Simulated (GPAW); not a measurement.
# Alpha-Al2Se3 ferroelectric layer monolayer: work function by functional and basis, part 2 of 4

Aim: the work function of both faces of alpha-Al2Se3 ferroelectric layer monolayer, and its spread over functionals and bases. Where a layer proves gapped, the work function hangs on where the smearing puts the Fermi level, and the band edges take its place.

GPAW 26.7.0; GPAW, PAW setups; layer in a repeated cell with vacuum, relaxation of atoms and in-plane cell (the session's first sound run).

So far. Step 2 (Relaxing the atoms): The relaxation lowered the energy of the cell by 0.143 eV (energies extrapolated to zero smearing; the optimiser's log prints free energies). The largest force left on a free atom is 0.015 eV/Å.

## (3) Plane waves, PBE

The work function is the vacuum plateau of the electrostatic potential less the Fermi level; a dipole layer lets the two faces have plateaus of their own.

This step: GPAW, PAW setups; slab in vacuum (GPAW 26.7.0).

The cell differs from the one that the last finished run ended in (c 20.612 → 20.272 Å).

The input, run.py:

```python
import json
import numpy as np
from ase import Atoms
from gpaw import GPAW, PW

slab = Atoms(
    ['Se', 'Al', 'Se', 'Al', 'Se'],
    positions=[
        [-0.00000, -0.00000, 7.00000],
        [-0.00000, 2.18803, 8.13295],
        [-0.00000, 2.18803, 10.46756],
        [1.89489, 1.09402, 12.04588],
        [0.00000, 0.00000, 13.27187]],
    cell=[[3.78978, -0.0, 0.0], [-1.89489, 3.28205, 0.0], [0.0, 0.0, 20.2719]],
    pbc=[True, True, False])

slab.calc = GPAW(mode=PW(400), xc='PBE', kpts={'size': (9, 9, 1), 'gamma': True},
                 occupations={'name': 'fermi-dirac', 'width': 0.05}, nbands='200%',
                 convergence={'density': 1e-05}, maxiter=200,
                 poissonsolver={'dipolelayer': 'xy'},
                 symmetry={'tolerance': 1e-3}, txt='slab.txt')
result = {}
energy = slab.get_potential_energy()
fermi = slab.calc.get_fermi_level()
v = slab.calc.get_electrostatic_potential().mean((0, 1)) - fermi
n = slab.calc.get_pseudo_density().mean((0, 1))
L = slab.cell[2, 2]
z = np.arange(len(v)) * L / len(v)
low, high = slab.positions[:, 2].min(), slab.positions[:, 2].max()
below, above = np.interp([low - 4.8, high + 4.8], z, v)
slopes = [np.interp(x, z, np.gradient(v, z)) for x in (low - 4.8, high + 4.8)]
eps = np.array([[slab.calc.get_eigenvalues(k, s) for k in range(len(slab.calc.get_ibz_k_points()))]
                for s in range(slab.calc.get_number_of_spins())]) - fermi
top, bottom = eps[eps < 0].max(), eps[eps > 0].min()
dipole = slab.get_dipole_moment()[2]
print(f'energy {energy:.4f} eV, Fermi level {fermi:.4f} eV, dipole {dipole:.5f} e A')
print(f'potential 4.8 A off the faces, from the Fermi level: lower {below:.4f} eV, upper {above:.4f} eV')
print(f'slope of the potential there: lower {slopes[0]:.5f}, upper {slopes[1]:.5f} eV/A')
print(f'nearest levels on the mesh: {top:.4f} and {bottom:.4f} eV')
print('magnetic moment', round(slab.get_magnetic_moment(), 3))
result.update(energy=energy, fermi=fermi, dipole=dipole, below=below, above=above, slopes=slopes, edges=[top, bottom],
              z=z.tolist(), v=v.tolist(), n=n.tolist(), positions=slab.positions.tolist(),
              forces=slab.get_forces(apply_constraint=False).tolist(), moments=slab.get_magnetic_moments().tolist())
json.dump(result, open('result.json', 'w'))
```

Command:

```sh
$ OMP_NUM_THREADS=1 OPENBLAS_NUM_THREADS=1 python run.py
```

The log of the run:

```text
energy -22.0061 eV, Fermi level -0.0198 eV, dipole -0.12045 e A
potential 4.8 A off the faces, from the Fermi level: lower 3.8766 eV, upper 5.6323 eV
slope of the potential there: lower -0.00009, upper 0.00013 eV/A
nearest levels on the mesh: -0.8488 and 0.8446 eV
magnetic moment 0.0
```

Wall time 30 s (1 thread of AMD EPYC 7R13 (Zen 3), shared host); peak memory 0.2 GiB.

This step gave:

| Property | Result |
| --- | --- |
| dipole along the normal | -0.1205 e·Å |
| levels nearest the Fermi level on the mesh | -0.8488, 0.8446 eV from the Fermi level |
| upper work function | 5.632 eV |
| lower work function | 3.877 eV |
| upper ionisation energy | 6.481 eV |

The electrostatic potential energy of an electron (without an applied field's), less the Fermi level, planar mean oscillates, so the rows of the table below give means over windows of 0.5 Å about each position, cut where the curve ends. Its maxima inside the range that stand out by 2 % of the span (Å: eV): 7.71: -9.04, 9.40: 1.51, 11.30: -2.99, 12.56: -6.22, 18.48: 5.63. Its minima: 7.07: -17.0, 8.02: -9.91, 10.45: -14.6, 12.04: -8.30, 13.20: -14.9.

Table of electrostatic potential energy of an electron (without an applied field's), less the Fermi level, planar mean by z; means over each step:

```
z (Å)  electrostatic potential energy of an electron (without an applied field's), less the Fermi level, planar mean (eV)
  0.0                                                                                                                4.43
  0.5                                                                                                                3.93
  1.0                                                                                                                3.88
  1.5                                                                                                                3.88
  2.0                                                                                                                3.88
  2.5                                                                                                                3.88
  3.0                                                                                                                3.88
  3.5                                                                                                                3.88
  4.0                                                                                                                3.87
  4.5                                                                                                                3.85
  5.0                                                                                                                3.75
  5.5                                                                                                                3.31
  6.0                                                                                                                1.42
  6.5                                                                                                               -5.70
  7.0                                                                                                               -15.6
  7.5                                                                                                               -10.8
  8.0                                                                                                               -9.56
  8.5                                                                                                               -5.97
  9.0                                                                                                              -0.265
  9.5                                                                                                               0.967
 10.0                                                                                                               -5.15
 10.5                                                                                                               -13.0
 11.0                                                                                                               -5.63
 11.5                                                                                                               -4.16
 12.0                                                                                                               -7.72
 12.5                                                                                                               -6.74
 13.0                                                                                                               -11.4
 13.5                                                                                                               -10.3
 14.0                                                                                                               0.365
 14.5                                                                                                                4.40
 15.0                                                                                                                5.35
 15.5                                                                                                                5.57
 16.0                                                                                                                5.62
 16.5                                                                                                                5.63
 17.0                                                                                                                5.63
 17.5                                                                                                                5.63
 18.0                                                                                                                5.63
 18.5                                                                                                                5.63
 19.0                                                                                                                5.63
 19.5                                                                                                                5.63
 20.0                                                                                                                5.43
```

The pseudo valence density, planar mean oscillates, so the rows of the table below give means over windows of 1 Å about each position, cut where the curve ends. Its maxima inside the range that stand out by 2 % of the span (Å: e/Å³): 6.5: 0.301, 7.4: 0.383, 10.1: 0.298, 11.0: 0.336, 12.9: 0.376, 13.7: 0.297. Its minima: 7.0: 0.192, 8.9: 0.102, 10.6: 0.205, 12.0: 0.138, 13.3: 0.185.

The pseudo valence density, planar mean by z; means over each step:

```
z (Å)  pseudo valence density, planar mean (e/Å³)
    3                                      2.3e-5
    4                                      4.3e-4
    5                                     0.00820
    6                                       0.126
    7                                       0.284
    8                                       0.209
    9                                       0.114
   10                                       0.236
   11                                       0.271
   12                                       0.180
   13                                       0.293
   14                                       0.189
   15                                      0.0188
   16                                      9.5e-4
   17                                      4.7e-5
   18                                      2.4e-6
```

The layer is gapped, so the Fermi level lies somewhere inside the gap, set by smearing and numerics, and these work functions are no property of the material; the band edges below the vacuum level are. The potential is flat to 1.3e-4 eV/Å where it is read, so the vacuum is wide enough.

## (4) OptPBE vdW: xc = "optPBE-vdW"

The same geometry under optPBE-vdW, to see how far the functional moves the levels against the vacuum (the van der Waals functionals take revPBE setups).

run.py: that of step 3 with these lines changed.

```diff
@@ -16,3 +16,3 @@
 
-slab.calc = GPAW(mode=PW(400), xc='PBE', kpts={'size': (9, 9, 1), 'gamma': True},
+slab.calc = GPAW(mode=PW(400), xc='optPBE-vdW', kpts={'size': (9, 9, 1), 'gamma': True},
                  occupations={'name': 'fermi-dirac', 'width': 0.05}, nbands='200%',
```

The log of the run:

```text
energy -67.6849 eV, Fermi level -0.1105 eV, dipole -0.12286 e A
potential 4.8 A off the faces, from the Fermi level: lower 4.0405 eV, upper 5.8314 eV
slope of the potential there: lower -0.00013, upper 0.00016 eV/A
nearest levels on the mesh: -0.8904 and 0.8589 eV
magnetic moment 0.0
```

The job ended after 45 s (1 thread; peak memory 0.36 GiB).

This step gave:

* dipole along the normal: -0.1229 e·Å
* levels nearest the Fermi level on the mesh: -0.8904, 0.8589 eV from the Fermi level
* upper work function: 5.831 eV
* lower work function: 4.041 eV
* upper ionisation energy: 6.722 eV

The electrostatic potential energy of an electron (without an applied field's), less the Fermi level, planar mean oscillates, so the rows of the table below give means over windows of 1 Å about each position, cut where the curve ends. Its maxima inside the range that stand out by 2 % of the span (Å: eV): 7.7: -9.07, 9.4: 1.45, 11.3: -3.05, 12.6: -6.24, 18.5: 5.83. Its minima: 7.1: -17.0, 8.0: -9.97, 10.5: -14.6, 12.0: -8.38, 13.2: -14.8.

The electrostatic potential energy of an electron (without an applied field's), less the Fermi level, planar mean by z; means over each step:

```
z (Å)  electrostatic potential energy of an electron (without an applied field's), less the Fermi level, planar mean (eV)
    0                                                                                                                4.38
    1                                                                                                                4.04
    2                                                                                                                4.04
    3                                                                                                                4.04
    4                                                                                                                4.03
    5                                                                                                                3.85
    6                                                                                                               0.830
    7                                                                                                               -13.0
    8                                                                                                               -9.09
    9                                                                                                              -0.942
   10                                                                                                               -5.80
   11                                                                                                               -6.84
   12                                                                                                               -6.92
   13                                                                                                               -10.7
   14                                                                                                              -0.574
   15                                                                                                                5.43
   16                                                                                                                5.81
   17                                                                                                                5.83
   18                                                                                                                5.83
   19                                                                                                                5.83
   20                                                                                                                5.70
```

The pseudo valence density, planar mean oscillates, so the rows of the table below give means over windows of 1 Å about each position, cut where the curve ends. Its maxima inside the range that stand out by 2 % of the span (Å: e/Å³): 6.5: 0.300, 7.4: 0.384, 10.1: 0.299, 11.0: 0.337, 12.9: 0.377, 13.7: 0.297. Its minima: 7.0: 0.192, 8.9: 0.101, 10.6: 0.206, 11.8: 0.136, 13.3: 0.185.

The pseudo valence density, planar mean by z; means over each step:

```
z (Å)  pseudo valence density, planar mean (e/Å³)
    3                                      3.1e-5
    4                                      5.2e-4
    5                                     0.00857
    6                                       0.126
    7                                       0.284
    8                                       0.209
    9                                       0.113
   10                                       0.236
   11                                       0.271
   12                                       0.179
   13                                       0.293
   14                                       0.189
   15                                      0.0192
   16                                     0.00109
   17                                      6.3e-5
   18                                      3.3e-6
```

Force by atom:

```
atom  x (eV/Å)  y (eV/Å)  z (eV/Å)   size
 Se1     0.000     0.000    -0.086  0.086
 Al2     0.000     0.000     0.025  0.025
 Se3     0.000     0.000    -0.125  0.125
 Al4     0.000     0.000     0.073  0.073
 Se5     0.000     0.000     0.112  0.112
```

The highest filled level lies 0.890 eV under the Fermi level, so the ionisation energy from the upper face is 5.831 + 0.890 = 6.722 eV, against 6.481 eV in the base run.

(Continued in part 3 of 4.)

[Logs are printed without paths, hosts, clocks, repeated set-up lines and the standing remarks that a program may print on its own settings, such as how far it seeks lower states.]

[Hosts, paths, dates, database ids (printed as entryN), source tags and the programs' standing remarks are cut or masked in the printed files.]
